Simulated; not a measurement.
**SrNiPt in the AlB2 type: phonon-mediated transition temperature**

What Tc do the phonons of SrNiPt in the AlB2 type give, and how does it depend on μ*? The cell shown first is a relaxed one, from steps not shown here.

Main program and level: unnamed code; DFT PBE, scalar-relativistic, plane waves, PAW; PAW set soft_1.

The structure was built from a prototype and need not be the compound's stable phase.

### 1. The cell after earlier relaxation steps

Symmetry: P-6m2, No. 187, hexagonal system. The conventional cell has a = 4.188 Å, b = 4.188 Å, c = 4.377 Å, α = 90.00°, β = 90.00°, γ = 120.00°. Nearest to Sr lie 6 Pt at 3.26 Å and 6 Ni at 3.26 Å. Nearest to Pt lie 3 Ni at 2.42 Å and 6 Sr at 3.26 Å. Nearest to Ni lie 3 Pt at 2.42 Å and 6 Sr at 3.26 Å. Farther neighbours are not listed.

### 2. Electron–phonon run: q 3×3×2, k 6×6×6, scattering 12×12×8

The run that gives the couplings also evaluates McMillan's and Allen and Dynes's formulas and, where asked, the Eliashberg equations, over a range of μ*.

input.yaml

```yaml
crystal:
  lattice:
    - [4.1878580685, 0.0, 0.0]
    - [-2.0939290342, 3.6267914748, 0.0]
    - [0.0, 0.0, 4.3771918352]
  atoms:
    - { symbol: Sr, position: [0.0, 0.0, 0.0] }
    - { symbol: Pt, position: [0.3333333333, 0.6666666667, 0.5] }
    - { symbol: Ni, position: [0.6666666667, 0.3333333333, 0.5] }
kpoints:
  mp_grid: { grid: [6, 6, 6] }
hamiltonian:
  xc: pbe
  pseudopotentials: { kind: paw, paw: { folder: soft_1 } }
scf:
  occupations: { method: methfessel_paxton, width: 0.2 }
output:
  eigenvalues: true
phonons:
  method: dfpt
  qmesh: [3, 3, 2]
  temperatures: { t_max: 1000, t_step: 50 }
  qpath:
    path:
      - [[0.0, 0.0, 0.0], [0.5, 0.0, 0.0], [0.33333333, 0.33333333, 0.0], [0.0, 0.0, 0.0], [0.0, 0.0, 0.5], [0.5, 0.0, 0.5], [0.33333333, 0.33333333, 0.5], [0.0, 0.0, 0.5]]
      - [[0.5, 0.0, 0.5], [0.5, 0.0, 0.0]]
      - [[0.33333333, 0.33333333, 0.5], [0.33333333, 0.33333333, 0.0]]
    npoints: 10
  electrical_resistivity:
    mesh: [12, 12, 8]
    temperatures: [20.0, 50.0, 77.0, 100.0, 150.0, 200.0, 300.0, 400.0, 600.0, 800.0]
  superconductivity: { mesh: [12, 12, 8] }
```

On the command line:

```console
$ dft run input.yaml --threads 4 --pin off --max-ram 12288MiB --backend cpu --events-out ev --progress --plain --runs-dir out
```

Numbers of over 12 decimals in the logs are rounded to 6 here.

Output:

```text
Warning: phonons: the dynamical matrix that this run interpolates holds no multipole term above the dipole-dipole one, and a site of this crystal is no centre of inversion, so its interpolated transverse optical and acoustic branches and sound speeds can stay off near Gamma, and the density of states and the thermodynamics with them. What a run solves at a wave vector of phonons.qpoints, Gamma apart, where the deck admits one, is free of this, and under fd what a larger phonons.supercell samples
Engine: dft, x86_64-unknown-linux-gnu
Pseudopotentials: kind: paw
Pseudopotential: Sr, paw, valence charge 10, recommended cutoff 420 eV (normal), soft_1/Sr.paw
Pseudopotential: Pt, paw, valence charge 18, recommended cutoff 420 eV (normal), soft_1/Pt.paw
Pseudopotential: Ni, paw, valence charge 18, recommended cutoff 420 eV (normal), soft_1/Ni.paw
Functional definition: PBE
  parameter kappa = 0.804
  parameter beta = 0.066725
  exchange = pbe_x(kappa = kappa, mu = beta*pi^2/3)
  correlation = pbe_c(beta = beta)
Crystal: 3 atoms, lattice volume = 66.483 Å³
Basis set: ecut = 420 eV, 1281 PW (Γ), exchange–correlation on 60×60×60 points (8 copies of the dense FFT grid, shifted against one another)
Bands: 28, of which v1, the nominal top of the filled ones, is band 23 counted from 1 (22 counted from 0)
Symmetry: 12 space group operations
k-points: 28 of 216 (time reversal used)
Non-local potential: Sr, projectors of the file, l = 0: 3, l = 1: 2, l = 2: 2
Non-local potential: Pt, projectors of the file, l = 0: 3, l = 1: 2, l = 2: 2, l = 3: 1
Non-local potential: Ni, projectors of the file, l = 0: 3, l = 1: 2, l = 2: 3, l = 3: 1
PAW form: soft (Blöchl's): semilocal exchange-correlation on the pseudo side does not see the compensation charge
PAW one-centre angular grid: Sr, 110 points (default); XC on 64 Gauss nodes
PAW one-centre angular grid: Pt, 590 points (default); XC on 64 Gauss nodes
PAW one-centre angular grid: Ni, 590 points (default); XC on 64 Gauss nodes
Initial density: superposition of atomic densities (chi_scale 0.1, normalization cell, long waves kept (reshape's long-wave potential 0.00 eV rms))
Initial wavefunctions: pseudopotential atomic-orbital guess
Functional: x = pbe(κ = 0.804, μ = 0.219515), c = pbe(β = 0.066725)
SCF iter   1: F=—  HF=-21918.046292 eV  |F-HF|=—  |Δ(HF+E_count)|=         —  Δρ=2.54e-1  dr2=6.58e1  ethr=3.10e-3  ⟨swp⟩=6.6  Hψ=3920  notcnv=0
preconditioner: auto → Kerker (q_TF=auto, 2.566 Å⁻¹)  [metal: Δε(μ)=0.005 eV  Ē_g=8.707 eV  σ=0.200 eV  W_gap=0.02  n_scr=20 (ndim 8)  ℏωp=24.1 eV  f_vac=0.000  D(μ)=1.95/eV (n_scr^D=20)]
SCF iter   2: F=—  HF=-21912.176026 eV  |F-HF|=—  |Δ(HF+E_count)|=    5.87e0  S|Δr|=    0.00e0  Δρ=1.02e-1  dr2=1.26e1  ethr=3.10e-3  ⟨swp⟩=3.0  Hψ=1897  notcnv=0  defer=2
SCF iter   3: F=—  HF=-21910.261321 eV  |F-HF|=—  |Δ(HF+E_count)|=    1.91e0  S|Δr|=    0.00e0  Δρ=2.88e-2  dr2=1.17e0  ethr=3.10e-3  ⟨swp⟩=2.9  Hψ=1519  notcnv=0  defer=6
SCF iter   4: F=—  HF=-21910.124670 eV  |F-HF|=—  |Δ(HF+E_count)|=   1.37e-1  S|Δr|=    0.00e0  Δρ=1.38e-2  dr2=2.03e-1  ethr=2.54e-3  ⟨swp⟩=2.3  Hψ=1167  notcnv=0  defer=6
SCF iter   5: F=—  HF=-21910.078478 eV  |F-HF|=—  |Δ(HF+E_count)|=   4.62e-2  S|Δr|=    0.00e0  Δρ=5.50e-3  dr2=1.19e-2  ethr=4.41e-4  ⟨swp⟩=1.5  Hψ=1054  notcnv=0  defer=6
SCF iter   6: F=—  HF=-21910.081888 eV  |F-HF|=—  |Δ(HF+E_count)|=   3.41e-3  S|Δr|=    0.00e0  Δρ=1.48e-3  dr2=3.60e-3  ethr=2.58e-5  ⟨swp⟩=2.1  Hψ=1077  notcnv=0  defer=6
SCF iter   7: F=—  HF=-21910.081213 eV  |F-HF|=—  |Δ(HF+E_count)|=   6.74e-4  S|Δr|=    0.00e0  Δρ=8.18e-4  dr2=8.80e-4  ethr=7.83e-6  ⟨swp⟩=2.1  Hψ=1122  notcnv=0  defer=6
SCF iter   8: F=—  HF=-21910.081013 eV  |F-HF|=—  |Δ(HF+E_count)|=   2.00e-4  S|Δr|=    0.00e0  Δρ=1.86e-4  dr2=3.31e-5  ethr=1.91e-6  ⟨swp⟩=2.2  Hψ=1072  notcnv=0  defer=6
SCF iter   9: F=—  HF=-21910.080997 eV  |F-HF|=—  |Δ(HF+E_count)|=   1.55e-5  S|Δr|=    0.00e0  Δρ=3.25e-5  dr2=9.04e-7  ethr=7.20e-8  ⟨swp⟩=2.3  Hψ=1128  notcnv=0  defer=6
SCF iter  10: F=—  HF=-21910.081007 eV  |F-HF|=—  |Δ(HF+E_count)|=   9.93e-6  S|Δr|=    0.00e0  Δρ=1.18e-5  dr2=1.64e-7  ethr=1.97e-9  ⟨swp⟩=2.0  Hψ=1368  notcnv=0  defer=6
[...]
SCF 1 converged in 15 iterations: F = -21910.081007 eV  dr2 = 6.79e-12
  greatest PAW one-centre occupation: 1.001 electrons in one spin orbital (limit 2), on the Ni atom at site 2 (counted from 0), in its partial waves of l = 1
Initial density: read from a saved state, or passed on in memory by an earlier SCF of this step, an earlier step, the calling program or the single point that the run made first
[...]
eigensolver tolerance schedule: the retry pair's looser diagonalisation over-reported the residual by 12383.13 of it (diagonalisation noise at an unbounded share of the residual, at the tolerance the schedule requests for it); recorded, not acted on — ethr = c·dr2/N_el stays at c = 1.0e-1
preconditioner: auto → Resta (q_TF=auto, 2.566 Å⁻¹)  ε∞=9.2  [insulator: Δε(μ)=0.247 eV  Ē_g=8.390 eV  σ=0.200 eV  W_gap=0.63  n_scr=20 (ndim 8)  ℏωp=24.1 eV  f_vac=0.000  D(μ)=1.99/eV (n_scr^D=20)  ε∞_Penn≈9.2]
[...]
SCF 2 converged in 10 iterations: F = -21910.081007 eV  dr2 = 1.77e-12
phonons: the bands overlap, so this run is a metal and interpolates without the dipole-dipole term. If the crystal is really an insulator or semiconductor, its LO-TO splitting is missing
NSCF: frozen V_eff on 28 k-points
WARN: eigensolver did not converge in 9 slots of this pass, the one above among them; of largest residual over every band (k=8): 1 band(s) unlocked (lowest unlocked band 27, counted from 0; max residual 4.28e-4 eV among the unlocked bands, 4.28e-4 eV over every band); of lowest unlocked band (k=3): band 27
NSCF: frozen V_eff on 52 k-points
DFPT response loops at q = (0, 0, 0) (fractional): preconditioner auto → Kerker (q_TF=auto, 2.566 Å⁻¹) (partly filled bands, converged f_vac=0.000); β = 1.00, the filter's whole step (`scf.mixing.beta` (0.50) is not read by the response loops under this deck's `scf.mixing.preconditioner`; to damp them name `kerker` or `kerker_dos`, under which they read `scf.mixing.beta`, and type it under 1.00, their step now; both keys bind the ground state too); Broyden in place of MSR1
NSCF: frozen V_eff on 104 k-points
DFPT response loops at q = (0, 0, -0.5) (fractional): mixed as the last ones told, above
NSCF: frozen V_eff on 168 k-points
DFPT response loops at q = (0, 0.333333, 0) (fractional): mixed as the last ones told, above
NSCF: frozen V_eff on 168 k-points
[...]
77.00      7.4101e0              no      7.5233e0      7.5233e0      7.1839e0        9.2789e0          7.4186e0
    100.00      1.1211e1              no      1.1519e1      1.1519e1      1.0594e1        1.3915e1          1.1212e1
    150.00      1.6832e1              no      1.7826e1      1.7826e1      1.4844e1        2.3318e1          1.6867e1
    200.00      1.8973e1              no      2.0548e1      2.0548e1      1.5823e1        3.1693e1          1.9124e1
    300.00      1.9767e1              no      2.1964e1      2.1964e1      1.5373e1        4.7191e1          2.0194e1
    400.00      2.0008e1              no      2.2578e1      2.2577e1      1.4870e1        6.2430e1          2.0653e1
    600.00      2.1315e1              no      2.4504e1      2.4503e1      1.4938e1        9.1481e1          2.2249e1
    800.00      2.3880e1              no      2.7705e1      2.7705e1      1.6228e1        1.1566e2          2.5019e1
  mean free path at 20 K (of a tensor a third of its trace): 8519 nm by what each carries, 3845 by the Fermi surface alone
  Hall coefficient in a weak field at 20 K (a third of the trace): -6.323e-9 m³/C (how far it moves between the two finest meshes is not known); by each state's relaxation time: -6.192e-9 m³/C; by a constant relaxation time: -3.537e-9 m³/C
  mean free path at 50 K (of a tensor a third of its trace): 336 nm by what each carries, 182 by the Fermi surface alone
  Hall coefficient in a weak field at 50 K (a third of the trace): -4.581e-9 m³/C (how far it moves between the two finest meshes is not known); by each state's relaxation time: -4.525e-9 m³/C; by a constant relaxation time: -3.341e-9 m³/C
  mean free path at 77 K (of a tensor a third of its trace): 132 nm by what each carries, 74.4 by the Fermi surface alone
  Hall coefficient in a weak field at 77 K (a third of the trace): -4.168e-9 m³/C (how far it moves between the two finest meshes is not known); by each state's relaxation time: -4.119e-9 m³/C; by a constant relaxation time: -3.141e-9 m³/C
  mean free path at 100 K (of a tensor a third of its trace): 88.4 nm by what each carries, 49.6 by the Fermi surface alone
  Hall coefficient in a weak field at 100 K (a third of the trace): -4.003e-9 m³/C (how far it moves between the two finest meshes is not known); by each state's relaxation time: -3.942e-9 m³/C; by a constant relaxation time: -2.992e-9 m³/C
  mean free path at 150 K (of a tensor a third of its trace): 73.6 nm by what each carries, 33.8 by the Fermi surface alone
  Hall coefficient in a weak field at 150 K (a third of the trace): -4.416e-9 m³/C (how far it moves between the two finest meshes is not known); by each state's relaxation time: -4.264e-9 m³/C; by a constant relaxation time: -2.753e-9 m³/C
  mean free path at 200 K (of a tensor a third of its trace): 81.9 nm by what each carries, 30.6 by the Fermi surface alone
  Hall coefficient in a weak field at 200 K (a third of the trace): -5.125e-9 m³/C (how far it moves between the two finest meshes is not known); by each state's relaxation time: -4.848e-9 m³/C; by a constant relaxation time: -2.594e-9 m³/C
  mean free path at 300 K (of a tensor a third of its trace): 90.7 nm by what each carries, 30.3 by the Fermi surface alone
  Hall coefficient in a weak field at 300 K (a third of the trace): -5.403e-9 m³/C (how far it moves between the two finest meshes is not known); by each state's relaxation time: -5.031e-9 m³/C; by a constant relaxation time: -2.409e-9 m³/C
  mean free path at 400 K (of a tensor a third of its trace): 88.0 nm by what each carries, 30.5 by the Fermi surface alone
  Hall coefficient in a weak field at 400 K (a third of the trace): -5.105e-9 m³/C (how far it moves between the two finest meshes is not known); by each state's relaxation time: -4.765e-9 m³/C; by a constant relaxation time: -2.331e-9 m³/C
  mean free path at 600 K (of a tensor a third of its trace): 73.1 nm by what each carries, 29.5 by the Fermi surface alone
  Hall coefficient in a weak field at 600 K (a third of the trace): -4.575e-9 m³/C (how far it moves between the two finest meshes is not known); by each state's relaxation time: -4.364e-9 m³/C; by a constant relaxation time: -2.358e-9 m³/C
  mean free path at 800 K (of a tensor a third of its trace): 58.0 nm by what each carries, 26.8 by the Fermi surface alone
  Hall coefficient in a weak field at 800 K (a third of the trace): -4.283e-9 m³/C (how far it moves between the two finest meshes is not known); by each state's relaxation time: -4.157e-9 m³/C; by a constant relaxation time: -2.469e-9 m³/C
  the resistivity times a path that all electrons share, by the Fermi surface of the deck's mesh alone (a third of the trace): 5.471e-15 Ω·m²
  not converged in the mesh (λ; λ_tr; the resistivity at 20 K by 67.66 %; the resistivity at 50 K by 57.39 %; the resistivity at 77 K by 59.07 %; the resistivity at 100 K by 59.64 %; the resistivity at 150 K by 55.71 %; the resistivity at 200 K by 47.56 %; the resistivity at 300 K by 30.55 %; the resistivity at 400 K by 16.52 %; the resistivity at 600 K by 19.67 %; the resistivity at 800 K by 27.05 %): between neighb [...]
  vibrations of 18 cells: unjudged by the run; compare a larger repeat
  the changes of the potential over all sites missed a rigid shift's by 0.00 % (the site terms' by 0.01 %)
  at the force constants' own smearing the fine mesh and the k-points of their solves give squared frequencies that differ by 4.4 % of the larger at the most, at (0.3333, 0.3333, -0.5)
--- Superconductivity: potentials and phonons of a 3×3×2 supercell ---
           mesh         λ    ħω_log (meV)  μ* declared at (meV)
        12×12×8    0.0895          14.933               19.114
          6×6×4    0.0507          15.881               20.137
  λ by the species' shares of the modes' patterns: Sr 0.0256, Pt 0.0299, Ni 0.0341
  with the Fermi level up to 31.8 meV (the hardest mode) off, states and modes as they are: density of states 0.2960 to 3.4941 /eV of one spin and cell, λ 0.0394 to 0.3471
  transition temperature on the deck's mesh (K), isotropic and anisotropic, restricted to the Fermi surface (FSR) and over the full bandwidth (FBW), and the last with the density of states resolved in a narrower window:
        μ*   McMillan   Allen–Dynes      iso. FSR      iso. FBW    aniso. FSR    aniso. FBW  narrow window
      0.08      0.000         0.000    none_found    none_found    none_found    none_found     none_found
      0.10          -             -    none_found    none_found    none_found    none_found     none_found
      0.12          -             -    none_found    none_found    none_found    none_found     none_found
      0.13          -             -    none_found    none_found    none_found    none_found     none_found
      0.14          -             -    none_found    none_found    none_found    none_found     none_found
      0.16          -             -    none_found    none_found    none_found    none_found     none_found
      0.20          -             -    none_found    none_found    none_found    none_found     none_found
  none_found: no transition down to 0.1 K
  isotope coefficients −∂ln Tc/∂ln M under μ* = 0.13, the force constants as they are, of the isotropic transitions restricted to the Fermi surface and over the full bandwidth: Sr - and -, Pt - and -, Ni - and -
  not converged in the mesh (λ): between neighbouring meshes, the two finest first, λ moves by 43.41 % and the anisotropic transition temperature over the full bandwidth at μ* = 0.13 by nothing (neither mesh has one); converged means that the two finest part by at most 2.00 % and 5.00 %
  vibrations of 18 cells: unjudged by the run; compare a larger repeat
  the changes of the potential over all sites missed a rigid shift's by 0.00 % (the site terms' by 0.01 %)
  at the force constants' own smearing the fine mesh and the k-points of their solves give squared frequencies that differ by 4.4 % of the larger at the most, at (0.3333, 0.3333, -0.5)
[key lines of the parts left out:]
SCF converged after 15 iterations
Free energy (F): -21910.081007 eV
Fermi energy:    11.662611 eV
```

Run time: 3.9 min. Hardware: 4 threads of Intel Xeon Platinum 8488C (Sapphire Rapids), shared host; peak memory 4.3 GiB; 15 min of CPU time.

Reading the cycles: dr2 is the Hartree energy of the density residual (eV), the measure of convergence; HF is the Harris–Foulkes estimate of the energy, which meets the free energy F at convergence.

This run has no spin polarisation, although Ni can carry a moment.

This step gave:

```
volume per atom                                                                : 22.16 Å³/atom
metallic on mesh                                                               : yes
gap on the k-mesh                                                              : 0 eV
zero point energy                                                              : 0.07302 eV/cell
share of imaginary modes in the plain interpolation between solved wavevectors : 0
highest frequency, solved or plainly interpolated                              : 255.5 cm⁻¹
Debye temperature (second moment)                                              : 271 K
resistivity at 300 K                                                           : 19.77 μΩ cm, mean of the axes
coupling constant λ                                                            : 0.08955
density of states at the Fermi level                                           : 1.462 states/eV a spin and cell
log mean phonon energy ħω_log                                                  : 14.93 meV
transport coupling constant λ_tr                                               : 0.1303, 0.1303, 0.1246 (xx, yy, zz)
Drude plasma energy                                                            : 1.573, 1.573, 1.582 eV (xx, yy, zz)
resistivity times mean free path                                               : 40.86, 40.86, 82.41 × 10⁻¹⁶ Ω m² (xx, yy, zz)
second-moment phonon energy ħω₂                                                : 19.11 meV
```

An empty cell: under 1 mK by a formula, or no transition down to the floor of the Eliashberg search. Transition temperatures:

| μ* | McMillan Tc (K) | Allen–Dynes Tc (K) |
| --- | --- | --- |
| 0.08 | - | - |
| 0.1 | - | - |
| 0.12 | - | - |
| 0.13 | - | - |
| 0.14 | - | - |
| 0.16 | - | - |
| 0.2 | - | - |

(Part 1 of 2 ends here.)

[Logs are printed without paths, hosts, clocks, repeated set-up lines and the standing remarks that a program may print on its own settings, such as how far it seeks lower states.]

[Hosts, paths, dates, database ids (printed as entryN), source tags and the programs' standing remarks are cut or masked in the printed files.]
